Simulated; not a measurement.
# Pt(111) / 4.25 Å vacuum / Pt(111) under bias

How does Pt(111) / 4.25 Å vacuum / Pt(111) conduct as the bias rises, and where does the voltage fall?

Program: an electronic-structure code. Level of theory: plane-wave DFT, PBE, PAW files; density and current solved under bias between two reservoirs (Landauer), atoms on ideal sites; PAW set soft_1, in the first sound run; inputs show where later runs differ. Results are calculated unless marked as measured.

### Step 1. The starting structure

The cell holds 22 atoms: 22 Pt. Cell: a = 2.773 Å, b = 2.773 Å, c = 63.535 Å, α = 90.0°, β = 90.0°, γ = 120.0°. It derives from Pt. Regions: left lead, 11 atoms (11 Pt); right lead, 11 atoms (11 Pt). Vacuum lies along c.

### Step 2. Under bias

The density is solved on a 8×8 mesh with one point along the slab's normal, since vacuum closes the cell; the transmission takes a finer 18×18 mesh, because tunnelling weighs small parts of the zone. The current is taken at 300 K, and the energy step of 0.036 eV resolves that Fermi function; the density is filled with the wider smearing of 0.1 eV, which the coarser mesh needs. The outer part of each lead acts as a reservoir.

File input.yaml:

```yaml
crystal:
  lattice:
    - [2.7731313745, 0.0, 0.0]
    - [-1.3865656872, 2.4016022183, 0.0]
    - [0.0, 0.0, 63.5350457142]
  atoms:
    - { symbol: Pt, position: [0.0, 0.0, 0.1101754145] }
    - { symbol: Pt, position: [0.3333333333, 0.6666666667, 0.1458132623] }
    - { symbol: Pt, position: [0.6666666667, 0.3333333333, 0.18145111] }
    - { symbol: Pt, position: [0.0, 0.0, 0.2170889578] }
    - { symbol: Pt, position: [0.3333333333, 0.6666666667, 0.2527268055] }
    - { symbol: Pt, position: [0.6666666667, 0.3333333333, 0.2883646533] }
    - { symbol: Pt, position: [0.0, 0.0, 0.324002501] }
    - { symbol: Pt, position: [0.3333333333, 0.6666666667, 0.3596403488] }
    - { symbol: Pt, position: [0.6666666667, 0.3333333333, 0.3952781965] }
    - { symbol: Pt, position: [0.0, 0.0, 0.4309160443] }
    - { symbol: Pt, position: [0.3333333333, 0.6666666667, 0.466553892] }
    - { symbol: Pt, position: [0.0, 0.0, 0.533446108] }
    - { symbol: Pt, position: [0.3333333333, 0.6666666667, 0.5690839557] }
    - { symbol: Pt, position: [0.6666666667, 0.3333333333, 0.6047218035] }
    - { symbol: Pt, position: [0.0, 0.0, 0.6403596512] }
    - { symbol: Pt, position: [0.3333333333, 0.6666666667, 0.675997499] }
    - { symbol: Pt, position: [0.6666666667, 0.3333333333, 0.7116353467] }
    - { symbol: Pt, position: [0.0, 0.0, 0.7472731945] }
    - { symbol: Pt, position: [0.3333333333, 0.6666666667, 0.7829110422] }
    - { symbol: Pt, position: [0.6666666667, 0.3333333333, 0.81854889] }
    - { symbol: Pt, position: [0.0, 0.0, 0.8541867377] }
    - { symbol: Pt, position: [0.3333333333, 0.6666666667, 0.8898245855] }
kpoints:
  mp_grid: { grid: [8, 8, 1] }
hamiltonian:
  xc: pbe
  pseudopotentials: { kind: paw, paw: { folder: soft_1 } }
scf:
  occupations: { method: fermi_dirac, width: 0.1 }
  max_iter: 80
output:
  current_voltage:
    leads: [[4, 5], [15, 16]]
    bias: [0.3, 0.6, 1.0, 1.5, 2.0]
    kmesh: [18, 18]
    de: 0.036
    electrode_ends: [10, 11]
  write_potential: true
  write_density: true
  volumetric_format: npy
  elf: true
```

On the command line:

```
$ dft run input.yaml --threads 4 --pin off --max-ram 15360MiB --backend cpu --events-out ev --progress --plain --runs-dir out
```

Numbers of over 12 decimals in the logs are rounded to 6 here.

What it wrote:

```text
Engine: dft, aarch64-unknown-linux-gnu
Pseudopotentials: kind: paw
Pseudopotential: Pt, paw, valence charge 18, recommended cutoff 420 eV (normal), soft_1/Pt.paw
Functional definition: PBE
  parameter kappa = 0.804
  parameter beta = 0.066725
  exchange = pbe_x(kappa = kappa, mu = beta*pi^2/3)
  correlation = pbe_c(beta = beta)
Crystal: 22 atoms, lattice volume = 423.141 Å³
Basis set: ecut = 420 eV, 8313 PW (Γ)
Bands: 238, of which v1, the nominal top of the filled ones, is band 198 counted from 1 (197 counted from 0)
Symmetry: 12 space group operations
Space group: P-3m1 (ITA 164), of the structure as read, at distance tolerance 7.5e-5 Å
k-points: 10 of 64
Non-local potential: Pt, projectors of the file, l = 0: 3, l = 1: 2, l = 2: 2, l = 3: 1
PAW form: soft (Blöchl's): semilocal exchange-correlation on the pseudo side does not see the compensation charge
PAW one-centre angular grid: Pt, 590 points (default); XC on 64 Gauss nodes
Initial density: superposition of atomic densities (neutral atoms: chi_scale 0, normalization atom)
Initial wavefunctions: pseudopotential atomic-orbital guess
Functional: x = pbe(κ = 0.804, μ = 0.219515), c = pbe(β = 0.066725)
SCF iter   1: F=—  HF=-275549.005021 eV  |F-HF|=—  |Δ(HF+E_count)|=         —  Δρ=7.88e-2  dr2=5.76e1  ethr=3.10e-3  ⟨swp⟩=6.2  Hψ=8744  notcnv=0  defer=61
preconditioner: auto → LDOS  [metal: Δε(μ)=0.028 eV  Ē_g=8.236 eV  σ=0.100 eV  W_gap=0.07  n_scr=132 (ndim 8)  ℏωp=26.8 eV  f_vac=0.194  D(μ)=36.77/eV (n_scr^D=446)  β→1.0]
SCF iter   2: F=—  HF=-275547.725123 eV  |F-HF|=—  |Δ(HF+E_count)|=    1.28e0  Δρ=6.83e-2  dr2=1.93e1  ethr=3.10e-3  ⟨swp⟩=3.0  Hψ=5580  notcnv=0  defer=170
SCF iter   3: F=—  HF=-275541.555435 eV  |F-HF|=—  |Δ(HF+E_count)|=    6.17e0  Δρ=1.11e-2  dr2=1.35e0  ethr=3.10e-3  ⟨swp⟩=2.0  Hψ=4492  notcnv=0  defer=186
SCF iter   4: F=—  HF=-275541.374264 eV  |F-HF|=—  |Δ(HF+E_count)|=   1.81e-1  Δρ=2.27e-3  dr2=1.15e-1  ethr=3.42e-4  ⟨swp⟩=2.9  Hψ=3874  notcnv=0  defer=186
SCF iter   5: F=—  HF=-275541.365462 eV  |F-HF|=—  |Δ(HF+E_count)|=   8.80e-3  Δρ=1.00e-3  dr2=3.17e-2  ethr=2.90e-5  ⟨swp⟩=2.2  Hψ=3305  notcnv=0  defer=186
SCF iter   6: F=—  HF=-275541.364929 eV  |F-HF|=—  |Δ(HF+E_count)|=   5.33e-4  Δρ=5.52e-4  dr2=5.36e-3  ethr=7.99e-6  ⟨swp⟩=2.0  Hψ=2873  notcnv=0  defer=186
SCF iter   7: F=—  HF=-275541.364626 eV  |F-HF|=—  |Δ(HF+E_count)|=   3.04e-4  Δρ=2.37e-4  dr2=1.24e-3  ethr=1.35e-6  ⟨swp⟩=2.0  Hψ=3150  notcnv=0  defer=186
SCF iter   8: F=—  HF=-275541.364580 eV  |F-HF|=—  |Δ(HF+E_count)|=   4.53e-5  Δρ=9.72e-5  dr2=2.57e-4  ethr=3.12e-7  ⟨swp⟩=1.8  Hψ=2480  notcnv=0  defer=186
SCF iter   9: F=—  HF=-275541.364605 eV  |F-HF|=—  |Δ(HF+E_count)|=   2.51e-5  Δρ=4.15e-5  dr2=2.03e-5  ethr=6.49e-8  ⟨swp⟩=1.9  Hψ=2996  notcnv=0  defer=186
SCF iter  10: F=—  HF=-275541.365714 eV  |F-HF|=—  |Δ(HF+E_count)|=   1.11e-3  Δρ=1.23e-5  dr2=3.93e-6  ethr=5.13e-9  ⟨swp⟩=2.1  Hψ=3263  notcnv=0  defer=186
SCF iter  11: F=—  HF=-275541.365714 eV  |F-HF|=—  |Δ(HF+E_count)|=   4.12e-8  Δρ=6.28e-6  dr2=5.13e-7  ethr=9.91e-10  ⟨swp⟩=1.6  Hψ=2514  notcnv=0  defer=186
SCF iter  12: F=-275541.365714 eV  HF=-275541.365714 eV  |F-HF|=6.04e-8  |Δ(HF+E_count)|=   4.00e-8  Δρ=1.83e-6  dr2=6.40e-8  ethr=2.53e-11  ⟨swp⟩=12.6  Hψ=9437  notcnv=0
SCF 1 converged in 12 iterations: F = -275541.365714 eV  dr2 = 6.40e-8
  greatest PAW one-centre occupation: 1.000 electrons in one spin orbital (limit 2), on the Pt atom at site 13 (counted from 0), in its partial waves of l = 0
bias +0 V, iteration  1: dr2 1.45e-1 eV, mean Fermi level 17.0823 eV
bias +0 V, iteration  2: dr2 4.18e-3 eV, mean Fermi level 17.0809 eV
bias +0 V, iteration  3: dr2 2.05e-3 eV, mean Fermi level 17.0833 eV
bias +0 V, iteration  4: dr2 2.99e-4 eV, mean Fermi level 17.0831 eV
bias +0 V, iteration  5: dr2 7.14e-5 eV, mean Fermi level 17.0839 eV
bias +0 V, iteration  6: dr2 8.88e-6 eV, mean Fermi level 17.0837 eV
bias +0 V, iteration  7: dr2 2.58e-6 eV, mean Fermi level 17.0838 eV
bias +0 V, iteration  8: dr2 4.23e-7 eV, mean Fermi level 17.0837 eV
bias +0 V, iteration  9: dr2 5.75e-8 eV, mean Fermi level 17.0837 eV
bias +0.3 V, iteration  1: dr2 8.00e2 eV, mean Fermi level 17.0911 eV
bias +0.3 V, iteration  2: dr2 1.53e2 eV, mean Fermi level 17.0859 eV
bias +0.3 V, iteration  3: dr2 2.52e-1 eV, mean Fermi level 17.0831 eV
bias +0.3 V, iteration  4: dr2 3.08e-2 eV, mean Fermi level 17.0843 eV
bias +0.3 V, iteration  5: dr2 1.78e-3 eV, mean Fermi level 17.0844 eV
bias +0.3 V, iteration  6: dr2 9.67e-5 eV, mean Fermi level 17.0843 eV
bias +0.3 V, iteration  7: dr2 9.07e-6 eV, mean Fermi level 17.0843 eV
bias +0.3 V, iteration  8: dr2 1.10e-6 eV, mean Fermi level 17.0842 eV
bias +0.3 V, iteration  9: dr2 5.63e-7 eV, mean Fermi level 17.0842 eV
bias +0.3 V, iteration 10: dr2 9.39e-8 eV, mean Fermi level 17.0842 eV
bias +0.6 V, iteration  1: dr2 1.46e-2 eV, mean Fermi level 17.0852 eV
bias +0.6 V, iteration  2: dr2 1.27e-3 eV, mean Fermi level 17.0847 eV
bias +0.6 V, iteration  3: dr2 1.25e-5 eV, mean Fermi level 17.0847 eV
bias +0.6 V, iteration  4: dr2 2.51e-6 eV, mean Fermi level 17.0846 eV
bias +0.6 V, iteration  5: dr2 4.43e-6 eV, mean Fermi level 17.0846 eV
bias +0.6 V, iteration  6: dr2 1.93e-7 eV, mean Fermi level 17.0846 eV
bias +0.6 V, iteration  7: dr2 4.53e-8 eV, mean Fermi level 17.0846 eV
bias +1 V, iteration  1: dr2 3.48e-2 eV, mean Fermi level 17.0862 eV
bias +1 V, iteration  2: dr2 7.27e-2 eV, mean Fermi level 17.0849 eV
bias +1 V, iteration  3: dr2 2.47e-3 eV, mean Fermi level 17.0854 eV
bias +1 V, iteration  4: dr2 1.64e-4 eV, mean Fermi level 17.0852 eV
bias +1 V, iteration  5: dr2 3.80e-5 eV, mean Fermi level 17.0853 eV
bias +1 V, iteration  6: dr2 4.55e-5 eV, mean Fermi level 17.0853 eV
bias +1 V, iteration  7: dr2 7.06e-5 eV, mean Fermi level 17.0853 eV
bias +1 V, iteration  8: dr2 1.38e-6 eV, mean Fermi level 17.0853 eV
bias +1 V, iteration  9: dr2 4.52e-6 eV, mean Fermi level 17.0853 eV
bias +1 V, iteration 10: dr2 7.10e-7 eV, mean Fermi level 17.0853 eV
bias +1 V, iteration 11: dr2 1.23e-7 eV, mean Fermi level 17.0853 eV
bias +1 V, iteration 12: dr2 3.19e-8 eV, mean Fermi level 17.0853 eV
bias +1.5 V, iteration  1: dr2 2.80e-1 eV, mean Fermi level 17.0892 eV
bias +1.5 V, iteration  2: dr2 6.31e0 eV, mean Fermi level 17.0880 eV
[...]
bias +2 V, iteration  6: dr2 1.04e-3 eV, mean Fermi level 17.0922 eV
bias +2 V, iteration  7: dr2 5.11e-3 eV, mean Fermi level 17.0923 eV
bias +2 V, iteration  8: dr2 3.58e-4 eV, mean Fermi level 17.0920 eV
bias +2 V, iteration  9: dr2 2.30e-4 eV, mean Fermi level 17.0919 eV
bias +2 V, iteration 10: dr2 3.38e-4 eV, mean Fermi level 17.0920 eV
bias +2 V, iteration 11: dr2 5.98e-5 eV, mean Fermi level 17.0920 eV
bias +2 V, iteration 12: dr2 1.15e-5 eV, mean Fermi level 17.0920 eV
bias +2 V, iteration 13: dr2 6.42e-6 eV, mean Fermi level 17.0920 eV
bias +2 V, iteration 14: dr2 2.34e-6 eV, mean Fermi level 17.0920 eV
bias +2 V, iteration 15: dr2 2.23e-6 eV, mean Fermi level 17.0920 eV
bias +2 V, iteration 16: dr2 1.94e-7 eV, mean Fermi level 17.0920 eV
bias +2 V, iteration 17: dr2 6.04e-8 eV, mean Fermi level 17.0920 eV
transmission: 137 of 1369 steps passed
transmission: 274 of 1369 steps passed
[...]
transmission: 1443 of 1443 steps passed
WARN: The output density's exchange-correlation potential varies sharply where the density is thin. Do not read a vacuum level from v_tot or v_xc, or from such a field of the output density. On a cell that repeats whose density bears no net charge and no dipole along the vacuum's axis use v_es (v_loc + v_h of the components); under efield.dipole_correction with no amplitude use v_es + v_field, which holds any externa [...]
SCF converged after 12 iterations
Free energy (F): -275541.365714 eV
Harris-Foulkes:  -275541.365714 eV  (|F-HF|=6.04e-8)
Internal energy: -275540.056388 eV  (E = F + TS)
E sigma→0 (E₀):  -275540.711051 eV
Entropy (-TS):   -1.309326 eV (-59.515 meV/atom)
Fermi energy:    17.078237 eV
--- Per-component energies (eV) ---
  E_band       = -5280.101119
  E_kinetic    = 13132.153460
  E_local      = -698290.324760  (includes V_loc(G=0)·N_el)
  E_nonlocal   = 4484.540814
  E_hartree    = 344174.537256
  E_xc         = -5110.795513
  E_vxc        = -5969.814626  (∫ρ·V_xc dr)
  E_paw        = -208644.944295  (= ΣΔE_a)
  E_vpaw       = -6985.662019  (= ΣTr[D̂ρ^β])
  E_aug_tail   = 0.024956  (compensation charges beyond the density's cutoff)
  E_ewald      = 274714.751693
  E_smearing   = -1.309326  (= −TS)
  E_closure    = -0.000000  (closes the sum)
  Σ components = -275541.365714   (vs F -275541.365714, Δ=0.00e0)
--- Band table (eV; the first three rows and the last of 10) ---
  k-point 0: bands = [... 194 lower, 15.8577, 15.8577, 15.8764, 16.0441, 16.1669, 16.1669, 16.1680, 16.1680, ... 36 higher]
  k-point 1: bands = [... 194 lower, 15.7349, 15.8524, 15.9201, 15.9213, 16.0276, 16.1732, 16.2024, 16.2038, ... 36 higher]
  k-point 2: bands = [... 194 lower, 16.0716, 16.1264, 16.1276, 16.1800, 16.2889, 16.2904, 16.5719, 16.5740, ... 36 higher]
  k-point 9: bands = [... 194 lower, 17.1143, 17.1145, 17.1316, 17.1338, 21.0004, 21.0009, 21.0031, 21.0043, ... 36 higher]
--- Current–voltage curve ---
  leads      : [4, 5] from 7.00 to 29.64 and [15, 16] from 33.89 to 56.54 Å, reservoirs outside 21.41 and 42.13
  electrodes : end at 29.64 and 33.89 Å
  density    : 255 bands, filled at a thermal energy of 1.000e-1 eV; current at 300 K
  bias (V)   current (A)   every other point   every other energy   edges, levels   drop (V)   electrons moved   misfit (meV)   iterations
        +0      0.0000e0            0.0000e0             0.0000e0        0.0000e0     +0.000            0.00e0           27.7   9
      +0.3     3.5482e-6           3.3374e-6            3.5519e-6       1.0211e-8     +0.288           5.18e-3           28.3   10
      +0.6     7.1159e-6           6.8607e-6            7.1219e-6       2.9882e-8     +0.576           1.04e-2           28.8   7
        +1     1.1790e-5           1.1102e-5            1.1800e-5       5.1053e-9     +0.962           1.72e-2           29.3   12
      +1.5     1.7747e-5           1.7554e-5            1.7772e-5       1.2322e-8     +1.438           2.47e-2           29.0   22
        +2     2.3766e-5           2.4007e-5            2.3757e-5       1.7466e-7     +1.903           3.14e-2           29.3   17
  At 0 V the conductance is 1.2454e-5 S, 1.8700e14 S/m².
```

Run time: 18 min. Hardware: 4 threads of Arm Neoverse V2, shared host; peak memory 3.5 GiB; 61 min of CPU time.

This step gave:

- free energy: -275541.3657 eV
- energy at zero smearing: -275540.7111 eV
- Fermi energy: 17.08 eV
- conductance at 0 V: 1.87e14 S/m²
- conductance at 0 V per cell: 0.1607 G₀
- current at 0.3 V: 3.55e-6 A
- voltage drop at 0.3 V: 0.2881 V
- current at 0.6 V: 7.12e-6 A
- voltage drop at 0.6 V: 0.5763 V
- current at 1 V: 1.18e-5 A
- voltage drop at 1 V: 0.9621 V
- current at 1.5 V: 1.77e-5 A
- voltage drop at 1.5 V: 1.438 V
- current at 2 V: 2.38e-5 A
- voltage drop at 2 V: 1.903 V
- cell area: 6.660 Å²

Cell area 6.660 Å². Current through one cell, I against bias:

| bias (V) | current through one cell, I (μA) |
| --- | --- |
| 0.000 | 0 |
| 0.300 | 3.55 |
| 0.600 | 7.12 |
| 1.000 | 11.8 |
| 1.500 | 17.7 |
| 2.000 | 23.8 |

Curves for up to five of the biases; the window between the two Fermi levels is ±V/2. Transmission per spin, zone mean against energy, zero at the mean Fermi level; read off at these points:

```csv
energy (eV),0 V,0.3 V,0.6 V,1.5 V,2 V
-1.20,-,-,-,-,0.164
-1.10,-,-,-,-,0.166
-1.00,-,-,-,0.165,0.191
-0.90,-,-,-,0.166,0.175
-0.80,-,-,-,0.168,0.139
-0.70,-,-,-,0.190,0.134
-0.65,-,-,-,0.198,0.139
-0.60,-,-,-,0.189,0.147
-0.54,-,-,0.244,0.166,0.168
-0.50,-,-,0.231,0.155,0.169
-0.40,-,0.225,0.181,0.151,0.161
-0.36,-,0.239,0.176,0.165,0.156
-0.30,-,0.232,0.176,0.158,0.147
-0.20,0.218,0.196,0.193,0.159,0.151
-0.10,0.191,0.172,0.155,0.176,0.165
0.00,0.152,0.156,0.144,0.129,0.162
0.10,0.150,0.130,0.142,0.132,0.166
0.20,0.121,0.122,0.131,0.149,0.124
0.30,-,0.120,0.123,0.143,0.134
0.40,-,0.118,0.126,0.146,0.163
0.50,-,-,0.123,0.141,0.157
0.60,-,-,-,0.139,0.161
0.70,-,-,-,0.136,0.156
0.80,-,-,-,0.142,0.151
0.90,-,-,-,0.128,0.137
1.00,-,-,-,0.124,0.136
1.10,-,-,-,-,0.125
1.20,-,-,-,-,0.115
```

Table of open channels of the leads at 0 V, zone mean by energy, zero at the Fermi level:

```
energy (eV)  channels left  channels right
     -0.288           1.84            1.84
     -0.252           1.97            1.97
     -0.216           2.06            2.06
     -0.180           2.08            2.08
     -0.144           2.04            2.04
     -0.108           1.93            1.93
     -0.072           1.90            1.90
     -0.036           1.91            1.91
      0.000           1.84            1.84
      0.036           1.79            1.79
      0.072           1.72            1.72
      0.108           1.60            1.60
      0.144           1.44            1.44
      0.180           1.23            1.23
      0.216           1.16            1.16
      0.252           1.21            1.21
      0.288           1.05            1.05
```

Hartree potential energy less that at 0 V, planar mean against z:

```
z (Å)  0.3 V (eV)  0.6 V (eV)  1 V (eV)  1.5 V (eV)  2 V (eV)
    0    -0.00243     -0.0018  -0.00185      0.0018   0.00412
    5       0.134       0.270     0.450       0.676     0.904
   10       0.150       0.300     0.500       0.751      1.01
   15       0.146       0.292     0.487       0.730     0.977
   20       0.144       0.287     0.478       0.714     0.947
   25       0.147       0.295     0.493       0.734     0.970
   30       0.143       0.286     0.474       0.676     0.864
   35      -0.137      -0.276    -0.463      -0.693    -0.919
   40      -0.143      -0.287    -0.479      -0.715    -0.945
   45      -0.147      -0.296    -0.493      -0.737    -0.976
   50      -0.149      -0.298    -0.496      -0.743    -0.987
   55      -0.149      -0.299    -0.497      -0.745    -0.990
   60      -0.100      -0.197    -0.327      -0.482    -0.642
```

Electrostatic potential energy in the ca plane at fractional y = 0.667, with atoms of Pt within 0.2 Å of it. With pseudopotentials it is smooth inside the atoms' cores, unlike the true potential.

Values in eV, 5 rows by 16 columns, each cell a mean:
```
  1   7  -7  17  15  17  -7   7   1  -1  17  16  21  23  23  23
  8  12   4  14  -3  14   3  12   8   7  11  -1  19  23  23  23
 17  18  16   1 -45   2  16  18  18  17 -10 -42  13  22  23  23
 19  19  17  -2 -49  -2  18  19  18  18 -15 -46  11  22  23  23
 13  14   8  11 -19  11   9  15  12  11   5 -16  18  22  23  23
```
Columns run along c (16.0 Å, from fractional 0.72 to 0.97 of the cell; values clipped at the 3rd and 97th percentile), rows up along a (2.8 Å). Atoms in or near the plane, at fractional coordinates: Pt at (0.78, 0.33), Pt at (0.89, 0.33).

ELF in the ca plane at fractional y = 0.667, with atoms of Pt within 0.2 Å of it. It is the smooth field of the valence electrons, not physical close to the nuclei.

Values, 5 rows by 16 columns, each cell a mean:
```
0.33 0.31 0.40 0.24 0.27 0.24 0.41 0.30 0.34 0.37 0.23 0.28 0.19 0.04 0.00 0.00
0.30 0.27 0.33 0.26 0.37 0.26 0.34 0.27 0.30 0.30 0.28 0.37 0.22 0.05 0.00 0.00
0.21 0.19 0.25 0.34 0.56 0.33 0.25 0.19 0.21 0.24 0.41 0.56 0.28 0.07 0.01 0.00
0.20 0.18 0.25 0.35 0.58 0.34 0.25 0.17 0.20 0.24 0.43 0.57 0.30 0.07 0.01 0.00
0.27 0.25 0.30 0.29 0.45 0.28 0.29 0.25 0.27 0.27 0.33 0.44 0.24 0.06 0.00 0.00
```
Columns run along c (16.0 Å, from fractional 0.72 to 0.97 of the cell), rows up along a (2.8 Å). Atoms in or near the plane, at fractional coordinates: Pt at (0.78, 0.33), Pt at (0.89, 0.33).

Valence density in the ca plane at fractional y = 0.667, with atoms of Pt within 0.2 Å of it. It is the smooth field of the valence electrons, not physical close to the nuclei.

Ten steps, logarithmic in the rise over the least value, from '0' (0 e/Å³) to '9' (10 e/Å³), each cell a mean:
```
64334665322333223565433566432333321000000000
64334665322333223565433566432333321000000000
54333554334565333454323454333455421000000000
33222333336887533333222333334788742000000000
22212222247999632222212222235899852100000000
22222222247999632222212222235899852100000000
32222333336898532333222333334788742000000000
43233554334565333444323454333466531000000000
```
Columns run along c (16.0 Å, from fractional 0.72 to 0.97 of the cell), rows up along a (2.8 Å). Atoms in or near the plane, at fractional coordinates: Pt at (0.78, 0.33), Pt at (0.89, 0.33).

The biased cycles converged, and the potential of a lead differs from one period to the next by at most 29 meV, within some hundredths of an eV as wanted.

By hand: at 2 V the transmission averages 0.153 per spin between −V/2 and V/2, so I ≈ G0 T V = 7.748×10⁻⁵ S × 0.153 × 2 V = 2.4e-5 A, against 2.4e-5 A from the program's sum.

### Step 3. Slope of the curve

This step: plane-wave DFT, PBE, PAW files; density and current solved under bias between two reservoirs (Landauer), differences of the sweep; PAW set soft_1.

Table of dI/dV by differences by bias:

```csv
bias (V),dI/dV by differences (G0 a cell)
0.150,0.153
0.450,0.153
0.800,0.151
1.250,0.154
1.750,0.155
```

(Continued in part 2 of 2.)

[Logs are printed without paths, hosts, clocks, repeated set-up lines and the standing remarks that a program may print on its own settings, such as how far it seeks lower states.]

[Hosts, paths, dates, database ids (printed as entryN), source tags and the programs' standing remarks are cut or masked in the printed files.]
